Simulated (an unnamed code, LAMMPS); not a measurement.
# Glassy 67P2O5-33MgO (mol %) (80 atoms): cheaper and dearer calculations compared, part 2 of 3

Aim: see how far forces, energy, pressure and gap of glassy 67P2O5-33MgO (mol %) (80 atoms) move when the settings change, and what each change costs. A setting counts as converged where the r.m.s. difference of forces stays under 1 % of the r.m.s. force.

unnamed code; Kohn-Sham DFT, PBE, PAW (set soft_2), plane waves.

The cell: 20 P, 5 Mg and 55 O. The quench rate of 25 K/ps is orders of magnitude faster than experiment. The network of bonds at the start is that of the classical potential that made the cell. The Brillouin zone is sampled at Γ only, in a cell whose shortest periodic width is 11 Å.

So far. Step 4 (Norm-conserving potentials (1240 eV)): Forces differ from the reference by 14 meV/Å r.m.s., 0.83 % of their size; the pressure by +0.054 GPa and the gap by -0.032 eV. It took 47 s and 13 cycles; the reference's time can't be set against it, since the two runs asked for unlike analyses.

## Step 5: Dispersion D3(BJ)

Semilocal functionals miss long-range dispersion, so a term for it is added. Such a term doesn't depend on the density, so the levels stay.

This step: Kohn-Sham DFT, PBE+D3(BJ), PAW (set soft_2), plane waves (unnamed code).

input.yaml reads:

```yaml
crystal:
  lattice:
    - [10.7052, 0.0, 0.0]
    - [0.0, 10.7052, 0.0]
    - [0.0, 0.0, 10.7052]
  atoms:
    [... the 80 atom lines of step 3 ...]
kpoints:
  mp_grid: { grid: [1, 1, 1] }
hamiltonian:
  xc: pbe
  dispersion: d3bj
scf:
  occupations: { method: fixed }
output:
  forces: true
  stress: true
  populations: intrinsic
  dos:
    method: { smearing: { sigma: 0.15 } }
    de: 0.1
    projected: { site_lists: { Mg: [Mg], O: [O], P: [P] } }
  eigenvalues: true
```

The run is started by

```bash
$ dft run input.yaml --threads 4 --pin off --max-ram 8192MiB --backend cpu --events-out ev --progress --plain --runs-dir out
```

Output:

```text
[...]
Crystal: 80 atoms, lattice volume = 1226.830 Å³
Basis set: ecut = 420 eV, 23871 PW (Γ), exchange–correlation on 144×144×144 points (8 copies of the dense FFT grid, shifted against one another)
Bands: 320, of which v1, the nominal top of the filled ones, is band 240 counted from 1 (239 counted from 0)
Symmetry: 1 space group operations
[...]
k-points: 1
[...]
SCF iter   1: F=—  HF=-55972.899840 eV  |F-HF|=—  |Δ(HF+E_count)|=         —  Δρ=5.04e-3  dr2=4.92e-1  ethr=1.77e-3  ⟨swp⟩=6.0  Hψ=1265  notcnv=0  defer=77
[...]
SCF iter   9: F=—  HF=-55972.739797 eV  |F-HF|=—  |Δ(HF+E_count)|=   8.28e-7  Δρ=7.00e-6  dr2=5.31e-7  ethr=3.29e-10  ⟨swp⟩=3.0  Hψ=440  notcnv=0  defer=78
SCF iter  10: F=-55972.739797 eV  HF=-55972.739797 eV  |F-HF|=2.34e-9  |Δ(HF+E_count)|=   7.31e-9  Δρ=2.41e-6  dr2=6.94e-8  ethr=2.08e-11  ⟨swp⟩=21.0  Hψ=2719  notcnv=0
SCF 1 converged in 10 iterations: F = -55972.739797 eV  dr2 = 6.94e-8
[...]
SCF converged after 10 iterations
Free energy (F): -55972.739797 eV
[...]
Internal energy: -55972.739797 eV  (E = F + TS)
E sigma→0 (E₀):  -55972.739797 eV
Fermi energy:    3.057690 eV
[...]
Σ components = -55972.739797   (vs F -55972.739797, Δ=0.00e0)
--- Forces (eV/Å), atoms counted from 1 ---
  atom   1  P     -1.80848345    -0.57013025    -0.73133004
  atom   2  P      4.35843811    -4.17671760     1.16000437
  atom   3  P      0.40455993     2.08557025     0.64882899
  atom   4  P     -5.80538098    -2.84040703     0.86509911
[...]
atom  80  O      1.09888794    -0.40767007    -0.98355661
  max |Σ_I F_I| component: 9.03e-5 eV/Å
--- Stress (GPa, compression-positive) ---
       -0.004083      -0.624600       0.964750
       -0.624601      -0.971583      -0.826436
        0.964750      -0.826434       0.970585
  P = ⅓ Tr σ = -0.0017 GPa (-0.017 kbar)
--- Band table (eV) ---
[...]
--- intrinsic populations: 80 sites ---
  site symbol       q [e]
     0      P      2.7840
     1      P      2.8027
     2      P      2.7795
[...]
79      O      7.0299
  spilling = 0.000000 (of n_electrons = 480.000000)
```

Elapsed: 11 s, on 4 threads of Intel Xeon 6975P-C (Granite Rapids), shared host; peak memory 1.4 GiB; 37 s of CPU time.

Forces differ from the reference by 9.0 meV/Å r.m.s., 0.53 % of their size; the pressure by -1.3 GPa.

## Step 6: Support functions low

With localised support functions most steps grow linearly with size, though the diagonalisation grows faster unless the density matrix is cut; this run measures error and cost at this size.

This step: Kohn-Sham DFT, PBE, PAW (set soft_2), localised support functions (low) (unnamed code).

input.yaml, the sections that differ from step 5:

```yaml
hamiltonian:
  xc: pbe
scf:
  occupations: { method: fixed }
  eigensolver: { kind: { support_functions: { accuracy: low } } }
  max_iter: 150
output:
  forces: true
  stress: true
  populations: true
  dos:
    method: { smearing: { sigma: 0.1 } }
    de: 0.1
    projected: { site_lists: { Mg: [Mg], O: [O], P: [P] } }
  eigenvalues: true
# crystal, kpoints: as in step 5
```

Output:

```text
Warning: scf.eigensolver.kind.support_functions: disabling space-group detection — the functions' gradient is summed over unrotated k-points, so no spatial operation reduces the k-mesh or symmetrises the density; time reversal is kept, so that k and −k are solved as one point where they differ and the mesh holds both, and exact exchange and, on two spinor components, a DFT+U term hold to it where the run has them: [...]
settings of this run that can trade accuracy for cost: scf.eigensolver.kind.support_functions; scf.eigensolver.kind.support_functions.accuracy: low [...]
[...]
Crystal: 80 atoms, lattice volume = 1226.830 Å³
Basis set: ecut = 420 eV, 23871 PW (Γ), exchange–correlation on 150×150×150 points (8 copies of the dense FFT grid, shifted against one another)
Bands: 288, of which v1, the nominal top of the filled ones, is band 240 counted from 1 (239 counted from 0)
Symmetry: 1 space group operations
k-points: 1
[...]
SCF iter   1: F=—  HF=-55921.330355 eV  |F-HF|=—  |Δ(HF+E_count)|=         —  Δρ=1.12e-1  dr2=1.71e2  ethr=1.00e-1
[...]
SCF iter  12: F=—  HF=-55963.779272 eV  |F-HF|=—  |Δ(HF+E_count)|=   4.88e-3  Δρ=4.51e-5  dr2=3.83e-5  ethr=4.22e-8  κ⁻¹=8.3e-6(r=7)
SCF iter  13: F=-55963.781064 eV  HF=-55963.781076 eV  |F-HF|=1.12e-5  |Δ(HF+E_count)|=   1.80e-3  Δρ=3.01e-5  dr2=1.53e-5  ethr=7.98e-9
SCF 1 converged in 13 iterations: F = -55963.807111 eV  dr2 = 1.53e-5
[...]
output.dos: on the support functions the solved levels are converged up to 6.174 eV from the Fermi level, so that the curves end at 5.567 eV, below the run's highest bands: a larger scf.n_extra_bands or scf.max_iter (beside forces or a stress its default or more) can extend them
SCF converged after 13 iterations
Stability not checked: this state was not tested for a lower state beside it, because the mixer in use, unlike msr1, does not test its closes by its own steps (another_mixer; see scf.mixing.algorithm and scf.lower_state_search)
Free energy (F): -55963.807111 eV
[...]
Internal energy: -55963.807111 eV  (E = F + TS)
E sigma→0 (E₀):  -55963.807111 eV
Fermi energy:    3.058769 eV
[...]
Σ components = -55963.807111   (vs F -55963.807111, Δ=0.00e0)
--- Forces (eV/Å), atoms counted from 1 ---
  atom   1  P     -1.81220621    -0.60195211    -0.73237403
  atom   2  P      4.35198864    -4.17771120     1.16021418
  atom   3  P      0.43187078     2.07516585     0.64393202
  atom   4  P     -5.78102656    -2.83246007     0.86401881
[...]
atom  80  O      1.10133281    -0.41924540    -0.97592827
  max |Σ_I F_I| component: 2.22e-3 eV/Å
--- Stress (GPa, compression-positive) ---
        1.322935      -0.641804       0.964638
       -0.641804       0.371103      -0.837308
        0.964640      -0.837306       2.320822
  P = ⅓ Tr σ = 1.3383 GPa (13.383 kbar)
--- Band table (eV) ---
[...]
--- Löwdin populations: 80 sites ---
  site symbol       q [e]
     0      P      2.7525
     1      P      2.7690
     2      P      2.7445
[...]
79      O      6.8813
  spilling = 0.017123 (of n_electrons = 480.000000)
[...]
```

Elapsed: 1.7 min, on 4 threads; peak memory 2.6 GiB; 6.4 min of CPU time.

The program notes that the band table was not solved further than the SCF left it and it switched symmetry off.

Keys that differ from the reference: support_functions.accuracy = "low" and scf.max_iter = 150.

Forces differ from the reference by 0.95 meV/Å r.m.s., 0.056 % of their size, well within a tolerance of 1 %; the energy by -5.7 meV/atom. It took 1.7 min and 13 cycles; the reference's time can't be set against it, since the two runs asked for unlike analyses.

## Step 7: Functional HSE06

HSE06 mixes in a quarter of exact exchange at short range, which counters self-interaction, at a higher cost.

This step: Kohn-Sham DFT, HSE06, PAW (set soft_2), plane waves (unnamed code).

input.yaml, as its differences from that of step 6:

```diff
@@ -10,7 +10,5 @@
 hamiltonian:
-  xc: pbe
+  xc: hse06
 scf:
   occupations: { method: fixed }
-  eigensolver: { kind: { support_functions: { accuracy: low } } }
-  max_iter: 150
 output:
```

Output:

```text
Warning: output.stress: scf.convergence.dr2_threshold = 1e-7 eV (the SCF's general default) is looser than the 1.6e-9 eV advised for a printed stress (1e-10 eV for each atom of the cell: 80, of which 16 are counted). What an SCF threshold leaves in a stress goes as its square root, and in the free energy as the threshold itself, and one threshold admits the most on a small cell: [...]
Warning: output.stress: scf.exx.energy_threshold = 1e-6 eV is looser than the 1.6e-7 eV advised for a stress under a hybrid functional (1e-8 eV for each atom of the cell: 80, of which 16 are counted). Every SCF of the exchange loop can meet its threshold on dr2 while the loop round them stops early: [...]
exact exchange: scf.exx.singularity resolves to wigner_seitz, which cuts the screened interaction at the faces of the exchange supercell's Wigner-Seitz cell, so that each pair interacts once, at the shortest of its separations (the periodic images that this leaves out come, [...]
[...]
davidson cushion auto → on  (no smearing: the cushion is to keep the highest requested band from converging to the state above it; pin scf.eigensolver.cushion to override)
Crystal: 80 atoms, lattice volume = 1226.830 Å³
Basis set: ecut = 420 eV, 23871 PW (Γ), exchange–correlation on 144×144×144 points (8 copies of the dense FFT grid, shifted against one another)
Bands: 320, of which v1, the nominal top of the filled ones, is band 240 counted from 1 (239 counted from 0)
Symmetry: 1 space group operations
[...]
k-points: 1
[...]
SCF iter   1: F=—  HF=-55963.609717 eV  |F-HF|=—  |Δ(HF+E_count)|=         —  Δρ=5.18e-3  dr2=5.21e-1  ethr=1.77e-3  ⟨swp⟩=11.0  Hψ=1792  notcnv=0
[...]
SCF iter   5: F=-55963.466009 eV  HF=-55963.466016 eV  |F-HF|=7.66e-6  |Δ(HF+E_count)|=   2.37e-4  Δρ=2.25e-4  dr2=3.46e-4  ethr=7.08e-7  ⟨swp⟩=4.0  Hψ=846  notcnv=0
SCF 1 stopped early in 5 iterations: F = -55963.466009 eV  dr2 = 3.46e-4
[...]
Exchange kernel: α = 0.2500, screened, ω = 0.2079 Å⁻¹, Wigner–Seitz truncation, v(0) = 936.9208 eV·Å³, q-mesh 1×1×1, nearest image of the exchange supercell L = 10.71 Å, pair-density grid 54×54×54, without the augmentation charges, whose exchange is taken in its separable form (sized by the pseudopotential files, [...]
Frozen-core exchange: fock
SCF iter   1: F=—  HF=-55967.397196 eV  |F-HF|=—  |Δ(HF+E_count)|=         —  Δρ=7.77e-3  dr2=7.44e-1  ethr=7.21e-7  ⟨swp⟩=10.0  Hψ=1905  notcnv=0
[...]
iter 7 solved again at ethr=2.54e-9 eV; its pass at ethr=1.82e-7 eV (dr2=1.22e-5 eV) is discarded
SCF iter   7: F=-55967.299666 eV  HF=-55967.299675 eV  |F-HF|=8.92e-6  |Δ(HF+E_count)|=   2.34e-4  Δρ=4.12e-5  dr2=1.61e-5  ethr=2.54e-9  ⟨swp⟩=4.0  Hψ=1602  notcnv=0
SCF 2 stopped early in 7 iterations: F = -55967.299666 eV  dr2 = 1.61e-5
  Residual-converged pass: ⟨swp⟩=4.0  Hψ=889  notcnv=0  max |occ|·‖R‖ = 6.0e-6 eV (tolerance 6.7e-6 eV)  dr2=1.62e-5  dr2_onsite=8.72e-7  max |Δocc| = 0.0e0
hybrid outer 1: dexx = +1.897e-1 eV, tail = 2.93e-4 eV
[...]
Frozen-core exchange: fock
SCF iter   1: F=—  HF=-55967.296948 eV  |F-HF|=—  |Δ(HF+E_count)|=         —  Δρ=4.24e-5  dr2=1.25e-5  ethr=3.05e-7  ⟨swp⟩=6.0  Hψ=813  notcnv=0
[...]
SCF iter   5: F=—  HF=-55967.296949 eV  |F-HF|=—  |Δ(HF+E_count)|=   1.15e-8  Δρ=1.22e-6  dr2=1.68e-8  ethr=1.54e-11 (applied; sched 6.41e-12)  ⟨swp⟩=3.0  Hψ=877  notcnv=0
SCF iter   6: F=-55967.296949 eV  HF=-55967.296949 eV  |F-HF|=7.28e-12  |Δ(HF+E_count)|=   1.16e-9  Δρ=2.69e-7  dr2=6.13e-9  ethr=6.75e-12 (applied; sched 2.11e-12)  ⟨swp⟩=3.0  Hψ=705  notcnv=0
SCF 3 converged in 6 iterations: F = -55967.296949 eV  dr2 = 6.13e-9
[...]
hybrid outer 2: dexx = +3.386e-6 eV, tail = 6.34e-8 eV, Δε = 1.66e-3 eV (about 2.96e-5 eV left of the loop's levels), ΔF = 1.41e-2 eV/Å (tail 1.21e-3)
hybrid SCF converged: 2 outer / 13 inner (+5 warm-up), last move |dexx| = 3.39e-6 eV, tail = 6.34e-8 eV
[...]
Free energy (F): -55967.296949 eV
Frozen-core exchange: fock
[...]
Internal energy: -55967.296949 eV  (E = F + TS)
E sigma→0 (E₀):  -55967.296949 eV
Fermi energy:    1.865765 eV
[...]
Σ components = -55967.296949   (vs F -55967.296949, Δ=-7.28e-12)
--- Forces (eV/Å), atoms counted from 1 ---
  atom   1  P     -1.73046265    -0.69149633    -0.85661162
  atom   2  P      4.65858857    -4.29652718     1.31360861
  atom   3  P      0.28797579     2.38228506     0.77280164
  atom   4  P     -6.20005733    -2.81836515     0.90018262
[...]
atom  80  O      1.72170444    -1.19836690    -0.84134235
  max |Σ_I F_I| component: 8.54e-4 eV/Å
--- Stress (GPa, compression-positive) ---
       -4.016347      -0.581592       1.023458
       -0.581594      -4.755069      -0.823610
        1.023458      -0.823608      -2.870344
  P = ⅓ Tr σ = -3.8806 GPa (-38.806 kbar)
--- Band table (eV) ---
[...]
--- Löwdin populations: 80 sites ---
  site symbol       q [e]
     0      P      2.6811
     1      P      2.6981
     2      P      2.6713
[...]
79      O      6.9144
  spilling = 0.017170 (of n_electrons = 480.000000)
```

Run time: 2.3 min. Hardware: 4 threads; peak memory 3.3 GiB; 8.4 min of CPU time.

The program notes that the exchange threshold is loose for the stress and the SCF threshold is loose for the stress.

Forces differ from the reference by 356 meV/Å r.m.s., 21 % of their size; the pressure by -5.2 GPa and the gap by +1.8 eV. It took 2.3 min and 18 cycles; the reference's time can't be set against it, since the two runs asked for unlike analyses.

Numbers from this run:

- free energy: -55967.2969 eV
- free energy per atom: -699.5912 eV/atom
- SCF cycles: 18
- pressure: -3.881 GPa
- r.m.s. force component: 1.765 eV/Å
- longest force: 7.241 eV/Å
- Fermi energy: 1.866 eV
- gap (highest filled to lowest empty level): 3.712 eV
- spilling of the projection: 0.01717

Length of the force by element and coordination:

```
element  coordination  atoms  mean length of the force (eV/Å)  spread  least   most
     Mg           all      5                             1.01   0.543  0.224   1.66
     Mg             4      3                            0.603   0.285  0.224  0.914
     Mg             5      2                             1.61  0.0453   1.57   1.66
      O           all     55                             2.02    1.01  0.507   4.35
      O             1     10                             1.94    1.04   1.04   4.35
      O             2     43                             1.99   0.980  0.507   4.28
      O             3      2                             3.27   0.777   2.50   4.05
      P           all     20                             4.36    2.00   1.09   7.24
```

States in the cell by windows of 1 eV, zero at the Fermi level; the larger projections on atomic orbitals stand beside the total:

```
from (eV)  to (eV)  total   O p  P p  O s
      -10       -9    5.7   4.2  0.6  0.5
       -9       -8   19.5  15.2  1.7  1.7
       -8       -7   36.7  30.1  2.6  2.5
       -7       -6   41.3  35.6  2.2  2.1
       -6       -5   32.1  28.6  1.2  1.2
       -5       -4   33.0  29.5  1.2  1.2
       -4       -3   39.2  35.9  1.4  0.8
       -3       -2   39.6  37.0  1.3  0.4
       -2       -1   23.7  22.4  0.7  0.1
       -1        0    8.4   8.1  0.1  0.0
        0        1    0.7   0.7  0.0  0.0
        1        3    0.0   0.0  0.0  0.0
        3        4    2.0   0.1  0.3  0.5
        4        5    4.0   0.4  0.9  0.8
```

With fixed occupations the program's Fermi level is the highest filled level; weight inside the gap is the broadening of levels at its edges.

Between -26 and -10 eV lie 147 more states.

The stored curve holds about 427 of the 480 electrons; the rest, give or take the few that broadening carries across the Fermi level, lie in deeper levels below its range.

The levels nearest the highest filled one (over half full), pooled over k-points and spins:

```
level less the highest filled one (eV)  occupation
                                 -1.05           2
                                -1.000           2
                                -0.757           2
                                -0.673           2
                                -0.463           2
                                     0           2
                                  3.71           0
                                  4.78           0
                                  4.82           0
                                  5.22           0
                                  5.41           0
                                  5.70           0
```

## Step 8: Functional RPBE

This functional strengthens the gradient correction of exchange, which tends to weaken binding against PBE.

This step: Kohn-Sham DFT, RPBE, PAW (set soft_2), plane waves (unnamed code).

input.yaml, as its differences from that of step 7:

```diff
@@ -10,3 +10,3 @@
 hamiltonian:
-  xc: hse06
+  xc: rpbe
 scf:
```

Output:

```text
[...]
Crystal: 80 atoms, lattice volume = 1226.830 Å³
Basis set: ecut = 420 eV, 23871 PW (Γ), exchange–correlation on 144×144×144 points (8 copies of the dense FFT grid, shifted against one another)
Bands: 320, of which v1, the nominal top of the filled ones, is band 240 counted from 1 (239 counted from 0)
Symmetry: 1 space group operations
[...]
k-points: 1
[...]
SCF iter   1: F=—  HF=-56140.543908 eV  |F-HF|=—  |Δ(HF+E_count)|=         —  Δρ=6.05e-3  dr2=6.33e-1  ethr=1.77e-3  ⟨swp⟩=6.0  Hψ=1310  notcnv=0  defer=77
[...]
SCF iter   9: F=—  HF=-56140.352283 eV  |F-HF|=—  |Δ(HF+E_count)|=   3.48e-7  Δρ=5.83e-6  dr2=3.54e-7  ethr=3.10e-10  ⟨swp⟩=3.0  Hψ=544  notcnv=0  defer=75
SCF iter  10: F=-56140.352283 eV  HF=-56140.352283 eV  |F-HF|=4.31e-8  |Δ(HF+E_count)|=   1.78e-8  Δρ=2.53e-6  dr2=6.86e-8  ethr=2.08e-11  ⟨swp⟩=23.0  Hψ=2524  notcnv=0
SCF 1 converged in 10 iterations: F = -56140.352283 eV  dr2 = 6.86e-8
[...]
SCF converged after 10 iterations
Free energy (F): -56140.352283 eV
[...]
Internal energy: -56140.352283 eV  (E = F + TS)
E sigma→0 (E₀):  -56140.352283 eV
Fermi energy:    3.231064 eV
[...]
Σ components = -56140.352283   (vs F -56140.352283, Δ=0.00e0)
--- Forces (eV/Å), atoms counted from 1 ---
  atom   1  P     -1.83976477    -0.59381329    -0.71859847
  atom   2  P      4.37862327    -4.21043835     1.13532081
  atom   3  P      0.45590584     2.06329509     0.64321048
  atom   4  P     -5.79419488    -2.88702690     0.87523406
[...]
atom  80  O      0.98746905    -0.21992365    -0.98891407
  max |Σ_I F_I| component: 9.46e-5 eV/Å
--- Stress (GPa, compression-positive) ---
        3.903872      -0.685850       0.961331
       -0.685851       2.947465      -0.799585
        0.961330      -0.799582       4.924955
  P = ⅓ Tr σ = 3.9254 GPa (39.254 kbar)
--- Band table (eV) ---
[...]
--- Löwdin populations: 80 sites ---
  site symbol       q [e]
     0      P      2.7409
     1      P      2.7576
     2      P      2.7321
[...]
79      O      6.8864
  spilling = 0.017028 (of n_electrons = 480.000000)
```

Run time: 9.7 s. Hardware: 4 threads; peak memory 1.4 GiB.

Forces differ from the reference by 89 meV/Å r.m.s., 5.3 % of their size; the pressure by +2.6 GPa and the gap by +0.032 eV.

(Continued in part 3 of 3.)

[Logs are printed without paths, hosts, clocks, repeated set-up lines and the standing remarks that a program may print on its own settings, such as how far it seeks lower states.]

[Hosts, paths, dates, database ids (printed as entryN), source tags and the programs' standing remarks are cut or masked in the printed files.]
